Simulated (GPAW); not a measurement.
**CSO (Cm): the O K absorption edge**

Aim: the near-edge shape at the O K edge of CSO (Cm), and what the core hole does to it.

Main program and level: GPAW 26.7.0; X-ray absorption from dipole matrix elements to empty bands, plane-wave PAW LDA.

Report form: the programs' logs are mostly left out.

## 1. Set-up

Symmetry: Cm, No. 8, monoclinic system. Conventional cell: a = 5.201 Å, b = 7.256 Å, c = 4.245 Å, α = 90.00°, β = 102.67°, γ = 90.00°. S has 1 C at 1.56 Å nearest. Nearest to O lie 1 C at 1.18 Å. C has 1 O at 1.18 Å and 1 S at 1.56 Å nearest. Farther neighbours and most contacts between anions are not listed.

Structure file:

```cif
data_structure
_symmetry_space_group_name_H-M 'Cm'
_symmetry_Int_Tables_number 8
_cell_length_a 5.2014
_cell_length_b 7.2557
_cell_length_c 4.2450
_cell_angle_alpha 90.000
_cell_angle_beta 102.669
_cell_angle_gamma 90.000
_cell_volume 156.31
loop_
_atom_site_label
_atom_site_type_symbol
_atom_site_symmetry_multiplicity
_atom_site_Wyckoff_symbol
_atom_site_fract_x
_atom_site_fract_y
_atom_site_fract_z
_atom_site_occupancy
S1 S 2 a 0.31168 0.00000 0.99850 1
O1 O 2 a 0.78374 0.00000 0.43643 1
C1 C 2 a 0.58039 0.00000 0.24834 1
```

## 2. Ground state of the crystal

A plain self-consistent run shows whether there is a gap, which decides the set-up of the core-hole run.

File scf.py:

```python
import numpy as np
from ase import Atoms
from ase.parallel import parprint, paropen
from gpaw import GPAW, PW, FermiDirac, Mixer, MixerDif, setup_paths
from gpaw.test import gen
setup_paths.insert(0, '.')
gen('O', name='nch1s', xcname='LDA', corehole=(1, 0, 0), write_xml=True)
from gpaw.mpi import world
world.barrier()

atoms = Atoms('SOC',
    cell=[[2.600716, -3.627861, 0],
     [2.600716, 3.627861, 0],
     [-0.93099, 0, 4.141623]],
    scaled_positions=[[0.311682, 0.311682, 0.998505],
     [0.783742, 0.783742, 0.436429],
     [0.580387, 0.580387, 0.248345]],
    pbc=True)
atoms.calc = calc = GPAW(legacy_gpaw=True, mode=PW(500), xc='LDA', setups={1: 'nch1s'},
    kpts={'size': (6, 6, 6), 'gamma': True}, occupations=FermiDirac(0.05),
    charge=0, mixer=Mixer(0.1, 5, 50), maxiter=150,
    convergence={'density': 0.0001}, txt='scf.txt')
energy = atoms.get_potential_energy() + calc.get_reference_energy()
ef = calc.get_fermi_level()
out = dict(energy=energy, fermi=ef, forces=atoms.get_forces().tolist())
parprint(f'all-electron energy {energy:.4f} eV, Fermi level {ef:.4f} eV')
ev = np.array([[calc.get_eigenvalues(k, s) for k in range(len(calc.get_ibz_k_points()))] for s in range(calc.get_number_of_spins())])
out['homo'], out['lumo'], out['counts'] = ev[ev < ef].max(), ev[ev > ef].min(), sorted(set((ev < ef).sum((0, 2)).tolist()))
out['filled'] = (ev[:, 0] < ef).sum(1).tolist()
import json
with paropen('out.json', 'w') as f:
    json.dump(out, f)
```

Started as:

```
> OMP_NUM_THREADS=1 mpirun -n 4 gpaw python scf.py
```

Elapsed: 7.9 s, on 4 MPI ranks of Arm Neoverse V2, shared host; peak memory 0.18 GiB; 31 s of CPU time.

The mesh shows a gap of 4.79 eV, so the hole is first treated in a charged cell, without the excited electron.

## 3. Spectrum without a core hole, O atom 2

This cheap baseline ignores the attraction of the hole: it shows the absorber's empty states as they are in the ground state. The data set with a hole of occupation 0 only carries the core orbital.

The absorber has 1 C at 1.18 Å (terminal, site symmetry m).

File xas.py:

```python
import numpy as np
from ase import Atoms
from ase.parallel import parprint, paropen
from gpaw import GPAW, PW, FermiDirac, Mixer, MixerDif, setup_paths
from gpaw.test import gen
setup_paths.insert(0, '.')
gen('O', name='nch1s', xcname='LDA', corehole=(1, 0, 0), write_xml=True)
from gpaw.mpi import world
world.barrier()

atoms = Atoms('SOC',
    cell=[[2.600716, -3.627861, 0],
     [2.600716, 3.627861, 0],
     [-0.93099, 0, 4.141623]],
    scaled_positions=[[0.311682, 0.311682, 0.998505],
     [0.783742, 0.783742, 0.436429],
     [0.580387, 0.580387, 0.248345]],
    pbc=True)
atoms.calc = calc = GPAW(legacy_gpaw=True, mode=PW(500), xc='LDA', setups={1: 'nch1s'},
    kpts={'size': (6, 6, 6), 'gamma': True}, occupations=FermiDirac(0.02),
    charge=0, mixer=Mixer(0.1, 5, 50), maxiter=150,
    convergence={'density': 0.0001}, txt='scf.txt')
energy = atoms.get_potential_energy() + calc.get_reference_energy()
ef = calc.get_fermi_level()
out = dict(energy=energy, fermi=ef, forces=atoms.get_forces().tolist())
parprint(f'all-electron energy {energy:.4f} eV, Fermi level {ef:.4f} eV')
ev = np.array([[calc.get_eigenvalues(k, s) for k in range(len(calc.get_ibz_k_points()))] for s in range(calc.get_number_of_spins())])
out['homo'], out['lumo'], out['counts'] = ev[ev < ef].max(), ev[ev > ef].min(), sorted(set((ev < ef).sum((0, 2)).tolist()))
out['filled'] = (ev[:, 0] < ef).sum(1).tolist()

from ase.units import Ha
from gpaw.xas import dipole_matrix_elements
nb = int(calc.get_number_of_electrons() / 2) + 50
top, nb = nb, nb + 8 + nb // 12
nscf = calc.fixed_density(kpts={'size': (6, 6, 6), 'gamma': True}, nbands=nb,
    convergence={'bands': top, 'eigenstates': 1e-5}, maxiter=60, txt='nscf.txt')
cell = atoms.cell.array
ops = [cell.T @ U.T @ np.linalg.inv(cell.T) for U in nscf.wfs.kd.symmetry.op_scc]
filled = [8]  # bands filled in the ground state, by spin
E = np.arange(-25, 34, 0.1)
fwhm = np.interp(E, [4, 25], [0.9, 3.5])
Y, X, zero, highest = 0, 0, 1e9, 1e9
for spin in range(nscf.get_number_of_spins()):
    wfs = nscf.wfs
    A = dipole_matrix_elements(wfs.setups[1])
    eps = np.zeros((wfs.kd.nibzkpts, nb))
    d = np.zeros((3, A.shape[1], wfs.kd.nibzkpts, nb), complex)
    for kpt in wfs.kpt_u:
        if kpt.s == spin and 1 in kpt.P_ani:
            eps[kpt.k] = kpt.eps_n * Ha
            d[:, :, kpt.k] = (kpt.weight * wfs.nspins / 2) ** 0.5 * np.inner(A, kpt.P_ani[1])
    world.sum(eps)
    world.sum(d)
    T = np.einsum('amkn,bmkn->abkn', d, d.conj()).real
    T = sum(np.einsum('ai,ijkn,bj->abkn', R, T, R) for R in ops) / len(ops)
    empty = np.ones_like(eps, bool) & (np.arange(nb) >= filled[spin])
    zero, highest = min(zero, eps[empty].min()), min(highest, eps[:, top - 1].min())
    lines = [(eps, T, empty)] if spin == 0 else lines + [(eps, T, empty)]
for eps, T, empty in lines:
    f = np.einsum('aakn->akn', T).reshape(3, -1)
    x = eps.ravel() - zero
    w = np.interp(x, E, fwhm) / 2.35482
    g = np.exp(-0.5 * ((E[:, None] - x) / w) ** 2) / (w * (2 * np.pi) ** 0.5)
    Y = Y + (f * empty.ravel()) @ g.T
    X = X + (f * ~empty.ravel()) @ g.T
out.update(E=E.round(2).tolist(), xas=Y.tolist(), xes=X.tolist(), zero=zero, valid=highest - zero, nk=len(eps), nb=nb)
for i in range(0, len(E), 10):
    parprint(f'{E[i]:7.2f}', *(f'{v:10.3e}' for v in Y[:, i]))
import json
with paropen('out.json', 'w') as f:
    json.dump(out, f)
```

Started as:

```
> OMP_NUM_THREADS=1 mpirun -n 4 gpaw python xas.py
```

Wall time 31 s (4 MPI ranks); peak memory 0.29 GiB.

The O K spectrum, O atom 2, no core hole (energy from the lowest empty level; intensity scaled to a mean of 1 over the first 20 eV; polarised curves are means over the symmetry-equivalent atoms):

```csv
E (eV),isotropic,ε ∥ x,ε ∥ y,ε ∥ z
-2.0,0.00,0.00,0.00,0.00
-1.0,0.03,0.02,0.04,0.03
0.0,4.47,2.96,6.72,3.73
1.0,2.62,1.83,3.73,2.31
2.0,0.35,0.51,0.19,0.35
3.0,0.65,0.89,0.22,0.83
4.0,0.66,0.61,0.70,0.68
5.0,0.71,0.72,0.59,0.81
6.0,0.49,0.64,0.28,0.54
7.0,0.42,0.51,0.34,0.43
8.0,0.65,0.75,0.56,0.64
9.0,0.72,0.88,0.56,0.72
10.0,0.78,0.92,0.67,0.77
11.0,0.93,0.95,0.94,0.89
12.0,1.11,1.03,1.06,1.23
13.0,1.03,0.99,0.91,1.18
14.0,0.89,0.98,0.77,0.93
15.0,0.93,1.17,0.67,0.96
16.0,0.90,1.16,0.59,0.96
17.0,0.84,1.02,0.60,0.89
18.0,0.82,0.95,0.61,0.89
19.0,0.83,0.94,0.60,0.94
20.0,0.84,0.95,0.61,0.95
21.0,0.83,0.96,0.64,0.90
22.0,0.81,0.93,0.66,0.83
23.0,0.76,0.86,0.67,0.76
24.0,0.73,0.80,0.67,0.72
25.0,0.73,0.77,0.68,0.73
26.0,0.77,0.80,0.70,0.80
27.0,0.83,0.89,0.70,0.89
28.0,0.87,1.01,0.65,0.96
29.0,0.88,1.09,0.59,0.96
30.0,0.85,1.08,0.56,0.90
31.0,0.79,0.98,0.58,0.83
32.0,0.74,0.84,0.62,0.76
```

Main maxima below 24 eV (height): 0.4 eV (6.63), 3.5 eV (0.89), 5.1 eV (0.71) and 12.3 eV (1.12). A K edge sees empty p states on the absorber.

The same matrix elements for filled bands give the O K emission of O atom 2 (ground-state approximation; energy from the lowest empty level, largest value 1):

```csv
E (eV),emission
-24.00,0.00
-23.25,0.00
-22.50,0.00
-21.75,0.00
-21.00,0.00
-20.25,0.00
-19.50,0.00
-18.75,0.00
-18.00,0.00
-17.25,0.00
-16.50,0.00
-15.75,0.00
-15.00,0.00
-14.25,0.00
-13.50,0.00
-12.75,0.00
-12.00,0.02
-11.25,0.29
-10.50,0.22
-9.75,0.33
-9.00,0.99
-8.25,0.13
-7.50,0.00
-6.75,0.00
-6.00,0.02
-5.25,0.35
-4.50,0.19
-3.75,0.00
-3.00,0.00
-2.25,0.00
-1.50,0.00
-0.75,0.00
0.00,0.00
0.75,0.00
1.50,0.00
2.25,0.00
3.00,0.00
```

Emission maxima: -11.0 eV (0.38), -9.2 eV (1.00) and -5.0 eV (0.42).

## 4. Supercell without a hole, the energy reference

The photon energy needs a difference of total energies, so the cell and mesh of the coming hole run are first run without a hole.

Changes to scf.py since step 2:

```diff
@@ -10,12 +10,21 @@
 
-atoms = Atoms('SOC',
-    cell=[[2.600716, -3.627861, 0],
-     [2.600716, 3.627861, 0],
-     [-0.93099, 0, 4.141623]],
-    scaled_positions=[[0.311682, 0.311682, 0.998505],
-     [0.783742, 0.783742, 0.436429],
-     [0.580387, 0.580387, 0.248345]],
+atoms = Atoms('S4O4C4',
+    cell=[[3.531706, 3.627861, -4.141623],
+     [3.531706, -3.627861, -4.141623],
+     [-6.871158, 3.627861, -4.141623]],
+    scaled_positions=[[0.90621475, 0.5007475, 0.59453275],
+     [0.15621475, 0.0007475, 0.84453275],
+     [0.40621475, 0.5007475, 0.09453275],
+     [0.65621475, 0.0007475, 0.34453275],
+     [0.28276375, 0.7817855, 0.49902175],
+     [0.53276375, 0.2817855, 0.74902175],
+     [0.78276375, 0.7817855, 0.99902175],
+     [0.03276375, 0.2817855, 0.24902175],
+     [0.22810725, 0.8758275, 0.64772025],
+     [0.47810725, 0.3758275, 0.89772025],
+     [0.72810725, 0.8758275, 0.14772025],
+     [0.97810725, 0.3758275, 0.39772025]],
     pbc=True)
-atoms.calc = calc = GPAW(legacy_gpaw=True, mode=PW(500), xc='LDA', setups={1: 'nch1s'},
-    kpts={'size': (6, 6, 6), 'gamma': True}, occupations=FermiDirac(0.05),
+atoms.calc = calc = GPAW(legacy_gpaw=True, mode=PW(500), xc='LDA', setups={4: 'nch1s'},
+    kpts={'size': (4, 4, 4), 'gamma': True}, occupations=FermiDirac(0.02),
     charge=0, mixer=Mixer(0.1, 5, 50), maxiter=150,
```

Started as:

```
> OMP_NUM_THREADS=1 mpirun -n 4 gpaw python scf.py
```

It took 86 s on 4 MPI ranks; peak memory 0.38 GiB; 5.7 min of CPU time.

Reference energy: -55570.044 eV with the cores included.

## 5. Spectrum with FCH, O atom 2

The holes are 6.5 Å apart. In GPAW the data set carries the hole's charge, so charge=0 means a charged cell and charge=-1 a neutral one. The excited electron is left out and a uniform background balances the charge. After the field has converged, empty bands are computed with the density fixed and the dipole matrix elements are summed.

Changes to xas.py since step 3:

```diff
@@ -6,3 +6,3 @@
 setup_paths.insert(0, '.')
-gen('O', name='nch1s', xcname='LDA', corehole=(1, 0, 0), write_xml=True)
+gen('O', name='fch1s', xcname='LDA', corehole=(1, 0, 1), write_xml=True)
 from gpaw.mpi import world
@@ -10,12 +10,21 @@
 
-atoms = Atoms('SOC',
-    cell=[[2.600716, -3.627861, 0],
-     [2.600716, 3.627861, 0],
-     [-0.93099, 0, 4.141623]],
-    scaled_positions=[[0.311682, 0.311682, 0.998505],
-     [0.783742, 0.783742, 0.436429],
-     [0.580387, 0.580387, 0.248345]],
+atoms = Atoms('S4O4C4',
+    cell=[[3.531706, 3.627861, -4.141623],
+     [3.531706, -3.627861, -4.141623],
+     [-6.871158, 3.627861, -4.141623]],
+    scaled_positions=[[0.90621475, 0.5007475, 0.59453275],
+     [0.15621475, 0.0007475, 0.84453275],
+     [0.40621475, 0.5007475, 0.09453275],
+     [0.65621475, 0.0007475, 0.34453275],
+     [0.28276375, 0.7817855, 0.49902175],
+     [0.53276375, 0.2817855, 0.74902175],
+     [0.78276375, 0.7817855, 0.99902175],
+     [0.03276375, 0.2817855, 0.24902175],
+     [0.22810725, 0.8758275, 0.64772025],
+     [0.47810725, 0.3758275, 0.89772025],
+     [0.72810725, 0.8758275, 0.14772025],
+     [0.97810725, 0.3758275, 0.39772025]],
     pbc=True)
-atoms.calc = calc = GPAW(legacy_gpaw=True, mode=PW(500), xc='LDA', setups={1: 'nch1s'},
-    kpts={'size': (6, 6, 6), 'gamma': True}, occupations=FermiDirac(0.02),
+atoms.calc = calc = GPAW(legacy_gpaw=True, mode=PW(500), xc='LDA', setups={4: 'fch1s'},
+    kpts={'size': (4, 4, 4), 'gamma': True}, occupations=FermiDirac(0.02),
     charge=0, mixer=Mixer(0.1, 5, 50), maxiter=150,
@@ -32,5 +41,5 @@
 from gpaw.xas import dipole_matrix_elements
-nb = int(calc.get_number_of_electrons() / 2) + 50
+nb = int(calc.get_number_of_electrons() / 2) + 188
 top, nb = nb, nb + 8 + nb // 12
-nscf = calc.fixed_density(kpts={'size': (6, 6, 6), 'gamma': True}, nbands=nb,
+nscf = calc.fixed_density(kpts={'size': (4, 4, 4), 'gamma': True}, nbands=nb,
     convergence={'bands': top, 'eigenstates': 1e-5}, maxiter=60, txt='nscf.txt')
@@ -38,4 +47,4 @@
 ops = [cell.T @ U.T @ np.linalg.inv(cell.T) for U in nscf.wfs.kd.symmetry.op_scc]
-filled = [8]  # bands filled in the ground state, by spin
-E = np.arange(-25, 34, 0.1)
+filled = [32]  # bands filled in the ground state, by spin
+E = np.arange(-6, 34, 0.1)
 fwhm = np.interp(E, [4, 25], [0.9, 3.5])
@@ -44,3 +53,3 @@
     wfs = nscf.wfs
-    A = dipole_matrix_elements(wfs.setups[1])
+    A = dipole_matrix_elements(wfs.setups[4])
     eps = np.zeros((wfs.kd.nibzkpts, nb))
@@ -48,5 +57,5 @@
     for kpt in wfs.kpt_u:
-        if kpt.s == spin and 1 in kpt.P_ani:
+        if kpt.s == spin and 4 in kpt.P_ani:
             eps[kpt.k] = kpt.eps_n * Ha
-            d[:, :, kpt.k] = (kpt.weight * wfs.nspins / 2) ** 0.5 * np.inner(A, kpt.P_ani[1])
+            d[:, :, kpt.k] = (kpt.weight * wfs.nspins / 2) ** 0.5 * np.inner(A, kpt.P_ani[4])
     world.sum(eps)
```

Started as:

```
> OMP_NUM_THREADS=1 mpirun -n 4 gpaw python xas.py
```

The job ended after 8.4 min (4 MPI ranks; peak memory 0.75 GiB).

The O K spectrum, O atom 2, full core hole (charged cell) (energy from the lowest empty level; intensity scaled to a mean of 1 over the first 20 eV; polarised curves are means over the symmetry-equivalent atoms):

```csv
E (eV),isotropic,ε ∥ x,ε ∥ y,ε ∥ z
-2.0,0.00,0.00,0.00,0.00
-1.4,0.01,0.00,0.01,0.00
-0.8,0.62,0.40,0.95,0.51
-0.2,5.40,3.52,8.18,4.49
0.4,4.01,2.66,5.97,3.39
1.0,0.25,0.17,0.37,0.22
1.6,0.04,0.07,0.00,0.06
2.2,0.87,1.46,0.00,1.16
2.8,1.82,3.02,0.04,2.39
3.4,0.83,1.38,0.11,1.00
4.0,0.31,0.53,0.06,0.34
4.6,0.17,0.22,0.05,0.24
5.2,0.30,0.36,0.11,0.44
5.8,0.49,0.55,0.28,0.65
6.4,0.58,0.58,0.52,0.65
7.0,0.68,0.72,0.58,0.76
7.6,0.86,1.09,0.47,1.02
8.2,0.88,1.27,0.33,1.02
8.8,0.85,1.25,0.37,0.93
9.4,0.99,1.36,0.58,1.03
10.0,1.19,1.60,0.76,1.22
10.6,1.25,1.65,0.83,1.28
11.2,1.20,1.51,0.83,1.27
11.8,1.17,1.38,0.85,1.26
12.4,1.15,1.30,0.90,1.26
13.0,1.16,1.22,0.97,1.30
13.6,1.17,1.16,0.97,1.38
14.2,1.16,1.16,0.91,1.42
14.8,1.12,1.20,0.85,1.32
15.4,1.07,1.25,0.81,1.17
16.0,1.05,1.32,0.78,1.07
16.6,1.06,1.39,0.75,1.05
17.2,1.06,1.40,0.71,1.06
17.8,1.01,1.32,0.66,1.05
18.4,0.94,1.19,0.62,1.01
19.0,0.88,1.07,0.61,0.96
19.6,0.84,0.98,0.62,0.93
20.2,0.84,0.94,0.65,0.93
20.8,0.85,0.93,0.67,0.95
21.4,0.86,0.92,0.71,0.97
22.0,0.87,0.92,0.74,0.96
22.6,0.87,0.91,0.78,0.93
23.2,0.87,0.91,0.81,0.89
23.8,0.85,0.89,0.82,0.84
24.4,0.84,0.88,0.82,0.81
25.0,0.82,0.87,0.81,0.79
25.6,0.82,0.86,0.81,0.79
26.2,0.83,0.86,0.81,0.81
26.8,0.84,0.87,0.82,0.83
27.4,0.86,0.88,0.84,0.87
28.0,0.89,0.91,0.85,0.91
28.6,0.92,0.95,0.86,0.95
29.2,0.94,1.00,0.84,0.99
29.8,0.95,1.04,0.80,1.01
30.4,0.94,1.07,0.76,0.99
31.0,0.91,1.06,0.71,0.95
31.6,0.86,1.01,0.69,0.89
```

Main maxima below 24 eV (height): 0.0 eV (6.42), 2.7 eV (1.86) and 10.5 eV (1.25). 

The hole costs E(hole) − E(ground) = 536.86 eV, and the lowest empty level of the hole cell on the spectrum's mesh lies at -0.29 eV, which puts the zero at 536.57 eV. One term is added: -8.83 eV, since the hole is spin-paired here and a spin-polarised one costs that much less in the free atom (computed apart). The photon energy is then 527.74 eV. The functional and the charged cell's background leave an error in such absolute values: in the free atom LDA prices this hole 4.1 eV below PBE (computed apart), and PBE is itself good to a few eV.

## 6. Spectrum with XCH, O atom 2

The holes are 6.5 Å apart. In GPAW the data set carries the hole's charge, so charge=0 means a charged cell and charge=-1 a neutral one. The excited electron is kept in the cell, where it fills the lowest empty states and screens the hole. After the field has converged, empty bands are computed with the density fixed and the dipole matrix elements are summed.

Changed against the first core-hole run: core hole to XCH, with the smearing that suits a partly filled band.

Changes to xas.py since step 5:

```diff
@@ -28,4 +28,4 @@
 atoms.calc = calc = GPAW(legacy_gpaw=True, mode=PW(500), xc='LDA', setups={4: 'fch1s'},
-    kpts={'size': (4, 4, 4), 'gamma': True}, occupations=FermiDirac(0.02),
-    charge=0, mixer=Mixer(0.1, 5, 50), maxiter=150,
+    kpts={'size': (4, 4, 4), 'gamma': True}, occupations=FermiDirac(0.04),
+    charge=-1, mixer=Mixer(0.1, 5, 50), maxiter=150,
     convergence={'density': 0.0001}, txt='scf.txt')
```

It took 8.5 min on 4 MPI ranks; peak memory 0.75 GiB.

[end of part 1 of 2]

[Logs are printed without paths, hosts, clocks, repeated set-up lines and the standing remarks that a program may print on its own settings, such as how far it seeks lower states.]

[Hosts, paths, dates, database ids (printed as entryN), source tags and the programs' standing remarks are cut or masked in the printed files.]

[Lists of maxima count a maximum above −3 eV only where it reaches 4 % of the highest in the window and stands out from its surroundings by 2 % of it (1.5 % where it reaches 55 %); shoulders and weaker maxima are passed over, and of the rest the first, up to two pre-edge ones and the few strongest are named.]
